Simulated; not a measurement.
# SiC/Be2C/Mg: a contact from a semiconductor to a metal, part 4 of 5

Is SiC/Be2C/Mg a contact for electrons or for holes? The semiconductor is SiC zinc blende(111), undoped, with its far face capped by hydrogen, and the metal is Mg hcp(0001), with Be2C fluorite(111) between them (whole trilayers). After relaxation the nearest pair at the metal is Mg–Be at 2.93 Å, at a slant. The common net has a side of 3.062 Å, which strains the semiconductor by -1.1 %, the layer between by +0.0 % and the metal by -4.0 %, against typed lattice constants near PBE's. The first steps treat the bulk crystals alone.

PBE DFT, plane waves, PAW files (the session's first sound run).

So far. Step 4 (Relaxing the interfaces): The largest force component on a free atom ends at 0.013 eV/Å. At one or more of this run's solves the program warned of density in the dipole ramp over its bound, where dipole, forces and levels can be off. Step 5 (T(E) from the semiconductor into the metal, atomic …): The semiconductor's channels close between -0.90 and +0.45 eV. In the worse lead the potential repeats within 12 meV, which the program lets pass.

## (6) The contact's transmission, atomic planes in the barrier 9, gap between the electrodes 10.85 Å

Level of this step: PBE DFT, plane waves, PAW files; ballistic transmission by layer matching between semi-infinite leads.

System of this step: SiC/Be2C/Mg. The cell holds 36 atoms: 10 C, 7 Si, 6 Be, 12 Mg and 1 H. Its edges and angles: a = 3.062 Å, b = 3.062 Å, c = 70.905 Å, α = 90.0°, β = 90.0°, γ = 120.0°. Regions: left electrode, 14 atoms (7 C and 7 Si); barrier, 9 atoms (6 Be and 3 C); right electrode, 12 atoms (12 Mg). Vacuum lies along c.

A thicker layer between them.

The input, input.yaml:

```yaml
crystal:
  lattice:
    - [3.062, 0.0, 0.0]
    - [-1.531, 2.6517697864, 0.0]
    - [0.0, 0.0, 70.9053219166]
  atoms:
    - { symbol: C, position: [0.66666667, 0.33333333, 0.1142368412] }
    - { symbol: Si, position: [0.0, 0.0, 0.1232697279] }
    - { symbol: C, position: [0.0, 0.0, 0.1499832144] }
    - { symbol: Si, position: [0.33333333, 0.66666667, 0.1590161011] }
    - { symbol: C, position: [0.33333333, 0.66666667, 0.1857295877] }
    - { symbol: Si, position: [0.66666667, 0.33333333, 0.1947624743] }
    - { symbol: C, position: [0.66666667, 0.33333333, 0.2214759609] }
    - { symbol: Si, position: [0.0, 0.0, 0.2305088476] }
    - { symbol: C, position: [0.0, 0.0, 0.2572223342] }
    - { symbol: Si, position: [0.33333333, 0.66666667, 0.2662552208] }
    - { symbol: C, position: [0.33333333, 0.66666667, 0.2929687074] }
    - { symbol: Si, position: [0.66666667, 0.33333333, 0.3020015941] }
    - { symbol: C, position: [0.66666667, 0.33333333, 0.3288317368] }
    - { symbol: Si, position: [0.0, 0.0, 0.3376436638] }
    - { symbol: Be, position: [0.33333333, 0.66666667, 0.3705954455] }
    - { symbol: C, position: [0.66666667, 0.33333333, 0.3788652097] }
    - { symbol: Be, position: [0.0, 0.0, 0.3869361333] }
    - { symbol: Be, position: [0.66666667, 0.33333333, 0.405613446] }
    - { symbol: C, position: [0.0, 0.0, 0.4142783889] }
    - { symbol: Be, position: [0.33333333, 0.66666667, 0.4228637606] }
    - { symbol: Be, position: [0.0, 0.0, 0.4413591643] }
    - { symbol: C, position: [0.33333333, 0.66666667, 0.4498129327] }
    - { symbol: Be, position: [0.66666667, 0.33333333, 0.4576788289] }
    - { symbol: Mg, position: [0.0, 0.0, 0.4907017862] }
    - { symbol: Mg, position: [0.66666667, 0.33333333, 0.5285218551] }
    - { symbol: Mg, position: [0.0, 0.0, 0.5658071502] }
    - { symbol: Mg, position: [0.66666667, 0.33333333, 0.6030815562] }
    - { symbol: Mg, position: [0.0, 0.0, 0.6403559622] }
    - { symbol: Mg, position: [0.66666667, 0.33333333, 0.6776303681] }
    - { symbol: Mg, position: [0.0, 0.0, 0.7149047741] }
    - { symbol: Mg, position: [0.66666667, 0.33333333, 0.75217918] }
    - { symbol: Mg, position: [0.0, 0.0, 0.789453586] }
    - { symbol: Mg, position: [0.66666667, 0.33333333, 0.826727992] }
    - { symbol: Mg, position: [0.0, 0.0, 0.8640023979] }
    - { symbol: Mg, position: [0.66666667, 0.33333333, 0.9012768039] }
    - { symbol: H, position: [0.66666667, 0.33333333, 0.0987231961] }
kpoints:
  mp_grid: { grid: [12, 12, 1] }
scf:
  occupations: { method: fermi_dirac, width: 0.1 }
  max_iter: 150
hamiltonian:
  xc: pbe
efield:
  axis: 3
  dipole_correction: true
output:
  transmission:
    kmesh: [18, 18]
    e_range: [-2.5, 2.5]
    de: 0.05
    leads: [[5, 7], [29, 31]]
  dos: { projected: true, e_range: [-6, 5], de: 0.05 }
  write_potential: true
  write_density: true
  volumetric_format: npy
```

Run with:

```console
$ dft run input.yaml --threads 4 --pin off --max-ram 10240MiB --backend cpu --events-out ev --progress --plain --runs-dir out
```

Numbers of over 12 decimals in the logs are rounded to 6 here.

Output:

```text
[...]
Crystal: 36 atoms, lattice volume = 575.731 Å³
Basis set: ecut = 420 eV, 11193 PW (Γ)
Bands: 137, of which v1, the nominal top of the filled ones, is band 101 counted from 1 (100 counted from 0)
Symmetry: 6 space group operations
[...]
k-points: 19 of 144 (time reversal used)
[...]
SCF iter   1: F=—  HF=-30620.060292 eV  |F-HF|=—  |Δ(HF+E_count)|=         —  Δρ=4.17e-3  dr2=7.85e0  ethr=1.77e-3  p=-0.082 e·Å  D=-2.58e-2 V/Å  ΔV_dip=1.83 eV  dr2_dipole=1.56e0  V_vac-E_F(+/−)=3.67/1.90 eV  ⟨swp⟩=10.5  Hψ=14648  notcnv=0  defer=236
[...]
SCF iter  14: F=-30619.942094 eV  HF=-30619.942094 eV  |F-HF|=7.55e-8  |Δ(HF+E_count)|=   1.40e-8  Δρ=1.35e-6  dr2=6.11e-8  ethr=4.98e-11  p=-0.018 e·Å  D=-5.79e-3 V/Å  ΔV_dip=0.41 eV  dr2_dipole=2.09e-8  V_vac-E_F(+/−)=3.62/3.27 eV  ⟨swp⟩=19.0  Hψ=14922  notcnv=0
[...]
SCF 1 converged in 14 iterations: F = -30619.942094 eV  dr2 = 6.11e-8
[...]
transmission: 213 of 2109 steps passed
transmission: 423 of 2109 steps passed
[...]
transmission: 2109 of 2109 steps passed
[...]
SCF converged after 14 iterations
Free energy (F): -30619.942094 eV
[...]
Internal energy: -30619.703733 eV  (E = F + TS)
E sigma→0 (E₀):  -30619.822914 eV
Entropy (-TS):   -0.238361 eV (-6.621 meV/atom)
Fermi energy:    5.737536 eV
Dipole field:    D = -0.005677 V/Å  (p = -0.018064 e·Å, saw-weighted, corrected)
Work function:   Φ+ = 3.6205 eV (in doubt: plateau slope 3.9e-1 eV/Å)   Φ− = 3.2754 eV
[...]
--- Band table (eV; the first three rows and the last of 19) ---
  k-point 0: bands = [... 97 lower, 5.0739, 5.0739, 5.1296, 5.7199, 5.7199, 5.8917, 6.6133, 7.0328, ... 32 higher]
  k-point 1: bands = [... 97 lower, 4.8125, 4.8581, 5.1907, 5.2611, 5.5450, 6.0103, 6.6855, 7.0705, ... 32 higher]
  k-point 2: bands = [... 97 lower, 4.4385, 4.6264, 4.8925, 5.0686, 5.5858, 6.3453, 6.7144, 7.2990, ... 32 higher]
  k-point 18: bands = [... 97 lower, 5.6902, 5.7249, 5.7557, 5.8522, 5.8867, 6.0156, 6.0324, 6.0416, ... 32 higher]
--- Transmission ---
  basis      : 73 plane waves across, 57 finite elements along
  points     : 37, standing for a mesh of 18 x 18
[...]
channels       : 0.000000e0 a spin
[...]
slowest decay  : 0.1662 /Å at (0.5000, 0.0000)
[...]
channels       : 9.290123e-1 a spin
[...]
slowest decay  : 0.0158 /Å at (0.2778, 0.0556)
  junction   : crystal 0 to crystal 1, 16.97 to 46.03 Å
    transmission   : 0.000000e0 a spin
[...]
```

Elapsed: 3.4 min, on 4 threads of Arm Neoverse V1, shared host; peak memory 2.8 GiB; 13 min of CPU time.

Numbers from this step:

```yaml
free_energy: -30619.9421 eV
fermi_energy: 5.738 eV
potential_step_in_the_lower_lead: 14.1 meV
potential_step_in_the_upper_lead: 6.2 meV
```

One spin. The transmission, zone mean by energy, zero at the Fermi level:

```tsv
energy (eV)	transmission, zone mean
-2.50	0.291
-2.40	0.304
-2.35	0.269
-2.25	0.283
-2.10	0.260
-1.95	0.222
-1.80	0.197
-1.70	0.142
-1.55	0.150
-1.40	0.0935
-1.30	0.0535
-1.15	0.0253
-1.00	0.00650
-0.90	0
-0.75	0
-0.60	0
-0.45	0
-0.35	0
-0.20	0
-0.05	0
0.00	0
0.05	0
0.20	0
0.35	0
0.45	7.3e-5
0.60	4.5e-4
0.75	0.00143
0.90	0.00219
1.00	0.00350
1.15	0.00511
1.30	0.00729
1.40	0.00876
1.55	0.0118
1.70	0.0158
1.80	0.0192
1.95	0.0249
2.10	0.0314
2.25	0.0402
2.35	0.0432
2.50	0.0442
```

One spin. Open channels, zone mean against energy, zero at the Fermi level:

```tsv
energy (eV)	lower lead	upper lead
-2.50	1.48	0.818
-2.35	1.35	0.836
-2.25	1.35	0.873
-2.10	1.23	0.910
-1.95	0.985	0.898
-1.80	0.769	0.889
-1.70	0.694	0.929
-1.55	0.528	0.910
-1.40	0.435	0.948
-1.30	0.324	0.985
-1.15	0.194	1.02
-1.00	0.0617	1.04
-0.90	0.0247	0.966
-0.75	0	0.929
-0.60	0	0.966
-0.45	0	0.824
-0.35	0	0.75
-0.20	0	0.762
-0.05	0	0.966
0.00	0	0.929
0.05	0	0.929
0.20	0	0.948
0.35	0	0.985
0.45	0.00926	1.01
0.60	0.0278	1.05
0.75	0.0648	1.34
0.90	0.0648	1.27
1.00	0.120	1.29
1.15	0.176	1.25
1.30	0.176	1.25
1.40	0.213	1.29
1.55	0.306	1.29
1.70	0.306	1.29
1.80	0.343	1.29
1.95	0.361	1.27
2.10	0.472	1.32
2.25	0.509	1.37
2.35	0.528	1.34
2.50	0.602	1.50
```

Projected DOS an atom over height of the atomic layer and energy from the Fermi level. Layers: H C Si C Si C Si C Si C Si C Si C Si Be C Be Be C Be Be C Be Mg Mg Mg Mg Mg Mg Mg Mg Mg Mg Mg Mg; projections on atoms miss part of the total, and the computed bands can run out at the top of the range; a column is the mean of 3 neighbouring layers, the last of those left over.

Ten even steps from '0' (0.000 states/eV) to '9' (0.647 states/eV), each cell a mean:
```
445440010000
344340000000
234330000000
222230001000
122230001111
011120001111
011110001111
000000001111
000020002222
000020001221
000051011111
000022122222
221213223333
364525333444
496846433334
496954363444
597965463443
487863333334
496874654444
465663442333
554553332332
654553332222
```
Columns: height of the atomic layer (Å) from 7.95 to 61.3 (not evenly spaced); rows upwards: energy from the Fermi level (eV) from -6 to 5.

The semiconductor's channels close between -0.90 and +0.45 eV. In the worse lead the potential repeats within 14 meV, which the program lets pass. At one or more of this run's solves the program warned of density in the dipole ramp over its bound, where dipole, forces and levels can be off.

## (7) The contact's transmission, atomic planes in the barrier 12, gap between the electrodes 13.39 Å

System of this step: SiC/Be2C/Mg. The cell holds 39 atoms: 11 C, 7 Si, 8 Be, 12 Mg and 1 H. Its edges and angles: a = 3.062 Å, b = 3.062 Å, c = 73.440 Å, α = 90.0°, β = 90.0°, γ = 120.0°. Regions: left electrode, 14 atoms (7 C and 7 Si); barrier, 12 atoms (8 Be and 4 C); right electrode, 12 atoms (12 Mg). Vacuum lies along c.

A thicker layer between them.

The input, input.yaml:

```yaml
crystal:
  lattice:
    - [3.062, 0.0, 0.0]
    - [-1.531, 2.6517697864, 0.0]
    - [0.0, 0.0, 73.4398835809]
  atoms:
    - { symbol: C, position: [0.66666667, 0.33333333, 0.1102942925] }
    - { symbol: Si, position: [0.0, 0.0, 0.1190154356] }
    - { symbol: C, position: [0.0, 0.0, 0.1448069848] }
    - { symbol: Si, position: [0.33333333, 0.66666667, 0.1535281279] }
    - { symbol: C, position: [0.33333333, 0.66666667, 0.179319677] }
    - { symbol: Si, position: [0.66666667, 0.33333333, 0.1880408201] }
    - { symbol: C, position: [0.66666667, 0.33333333, 0.2138323693] }
    - { symbol: Si, position: [0.0, 0.0, 0.2225535124] }
    - { symbol: C, position: [0.0, 0.0, 0.2483450615] }
    - { symbol: Si, position: [0.33333333, 0.66666667, 0.2570662047] }
    - { symbol: C, position: [0.33333333, 0.66666667, 0.2828577538] }
    - { symbol: Si, position: [0.66666667, 0.33333333, 0.2915788969] }
    - { symbol: C, position: [0.66666667, 0.33333333, 0.3174830762] }
    - { symbol: Si, position: [0.0, 0.0, 0.3259908855] }
    - { symbol: Be, position: [0.33333333, 0.66666667, 0.3578054332] }
    - { symbol: C, position: [0.66666667, 0.33333333, 0.3657897909] }
    - { symbol: Be, position: [0.0, 0.0, 0.3735821703] }
    - { symbol: Be, position: [0.66666667, 0.33333333, 0.3916148904] }
    - { symbol: C, position: [0.0, 0.0, 0.3999807883] }
    - { symbol: Be, position: [0.33333333, 0.66666667, 0.4082698612] }
    - { symbol: Be, position: [0.0, 0.0, 0.4261269504] }
    - { symbol: C, position: [0.33333333, 0.66666667, 0.4344928482] }
    - { symbol: Be, position: [0.66666667, 0.33333333, 0.4427819211] }
    - { symbol: Be, position: [0.33333333, 0.66666667, 0.4606390103] }
    - { symbol: C, position: [0.66666667, 0.33333333, 0.4688010218] }
    - { symbol: Be, position: [0.0, 0.0, 0.4763954497] }
    - { symbol: Mg, position: [0.33333333, 0.66666667, 0.5082787167] }
    - { symbol: Mg, position: [0.0, 0.0, 0.5447935371] }
    - { symbol: Mg, position: [0.33333333, 0.66666667, 0.5807920399] }
    - { symbol: Mg, position: [0.0, 0.0, 0.6167800293] }
    - { symbol: Mg, position: [0.33333333, 0.66666667, 0.6527680188] }
    - { symbol: Mg, position: [0.0, 0.0, 0.6887560082] }
    - { symbol: Mg, position: [0.33333333, 0.66666667, 0.7247439976] }
    - { symbol: Mg, position: [0.0, 0.0, 0.760731987] }
    - { symbol: Mg, position: [0.33333333, 0.66666667, 0.7967199765] }
    - { symbol: Mg, position: [0.0, 0.0, 0.8327079659] }
    - { symbol: Mg, position: [0.33333333, 0.66666667, 0.8686959553] }
    - { symbol: Mg, position: [0.0, 0.0, 0.9046839448] }
    - { symbol: H, position: [0.66666667, 0.33333333, 0.0953160552] }
kpoints:
  mp_grid: { grid: [12, 12, 1] }
scf:
  occupations: { method: fermi_dirac, width: 0.1 }
  max_iter: 150
hamiltonian:
  xc: pbe
efield:
  axis: 3
  dipole_correction: true
output:
  transmission:
    kmesh: [18, 18]
    e_range: [-2.5, 2.5]
    de: 0.05
    leads: [[5, 7], [32, 34]]
  dos: { projected: true, e_range: [-6, 5], de: 0.05 }
  write_potential: true
  write_density: true
  volumetric_format: npy
```

Output:

```text
[...]
Crystal: 39 atoms, lattice volume = 596.311 Å³
Basis set: ecut = 420 eV, 11597 PW (Γ)
Bands: 144, of which v1, the nominal top of the filled ones, is band 105 counted from 1 (104 counted from 0)
Symmetry: 6 space group operations
[...]
k-points: 19 of 144 (time reversal used)
[...]
points     : 37, standing for a mesh of 18 x 18
[...]
channels       : 0.000000e0 a spin
[...]
slowest decay  : 0.1660 /Å at (0.5000, 0.0000)
[...]
channels       : 9.290123e-1 a spin
[...]
slowest decay  : 0.0158 /Å at (0.2778, 0.0556)
  junction   : crystal 0 to crystal 1, 16.97 to 48.56 Å
    transmission   : 0.000000e0 a spin
[...]
[key lines of the parts left out:]
SCF converged after 15 iterations
Free energy (F): -31057.104497 eV
Fermi energy:    5.866629 eV
Dipole field:    D = -0.005463 V/Å  (p = -0.018003 e·Å, saw-weighted, corrected)
Work function:   Φ+ = 3.6007 eV (in doubt: plateau slope 5.1e-1 eV/Å)   Φ− = 3.2756 eV (in doubt: plateau slope 1.2e-2 eV/Å)
```

It took 3.7 min on 4 threads; peak memory 3 GiB; 15 min of CPU time.

One spin. The transmission, zone mean by energy, zero at the Fermi level:

```tsv
energy (eV)	transmission, zone mean
-2.400	0.317
-2.200	0.285
-2.000	0.184
-1.800	0.159
-1.600	0.112
-1.400	0.0788
-1.200	0.0475
-1.000	6.4e-4
-0.800	0
-0.600	0
-0.400	0
-0.200	0
0.000	0
0.200	0
0.400	0
0.600	1.6e-4
0.800	6.6e-4
1.000	0.00148
1.200	0.00309
1.400	0.00474
1.600	0.00861
1.800	0.0155
2.000	0.0292
2.200	0.0503
2.400	0.0619
```

The semiconductor's channels close between -0.90 and +0.45 eV. In the worse lead the potential repeats within 14 meV, which the program lets pass. At one or more of this run's solves the program warned of density in the dipole ramp over its bound, where dipole, forces and levels can be off.

## (8) Comparing the runs

Times are for 4 threads of Arm Neoverse V1, shared host. Results by setting:

```tsv
no.	gap between the electrodes (Å)	potential step in the lower lead (meV)	time	memory (GiB)
1	8.32	12.5	3.2 min	2.6
2	10.85	14.1	3.4 min	2.8
3	13.39	14.5	3.7 min	3.0
```

The runs together. Table of transmission, zone mean by energy, zero at the Fermi level:

```tsv
energy (eV)	8.32	10.85	13.39
-2.50	0.324	0.291	0.356
-2.35	0.346	0.269	0.304
-2.25	0.379	0.283	0.286
-2.10	0.307	0.260	0.241
-1.95	0.299	0.222	0.184
-1.80	0.195	0.197	0.159
-1.70	0.182	0.142	0.133
-1.55	0.109	0.150	0.103
-1.40	0.0914	0.0935	0.0788
-1.30	0.0511	0.0535	0.0426
-1.15	0.0389	0.0253	0.0379
-1.00	0.00541	0.00650	6.4e-4
-0.90	0	0	0
-0.75	0	0	0
-0.60	0	0	0
-0.45	0	0	0
-0.35	0	0	0
-0.20	0	0	0
-0.05	0	0	0
0.00	0	0	0
0.05	0	0	0
0.20	0	0	0
0.35	0	0	0
0.45	1.9e-4	7.3e-5	2.2e-5
0.60	0.00154	4.5e-4	1.6e-4
0.75	0.00481	0.00143	5.4e-4
0.90	0.00698	0.00219	9.2e-4
1.00	0.0128	0.00350	0.00148
1.15	0.0163	0.00511	0.00239
1.30	0.0220	0.00729	0.00378
1.40	0.0237	0.00876	0.00474
1.55	0.0261	0.0118	0.00735
1.70	0.0335	0.0158	0.0118
1.80	0.0399	0.0192	0.0155
1.95	0.0491	0.0249	0.0246
2.10	0.0621	0.0314	0.0396
2.25	0.0705	0.0402	0.0546
2.35	0.0690	0.0432	0.0573
2.50	0.0766	0.0442	0.0680
```

[end of part 4 of 5]

[Logs are printed without paths, hosts, clocks, repeated set-up lines and the standing remarks that a program may print on its own settings, such as how far it seeks lower states.]

[Hosts, paths, dates, database ids (printed as entryN), source tags and the programs' standing remarks are cut or masked in the printed files.]
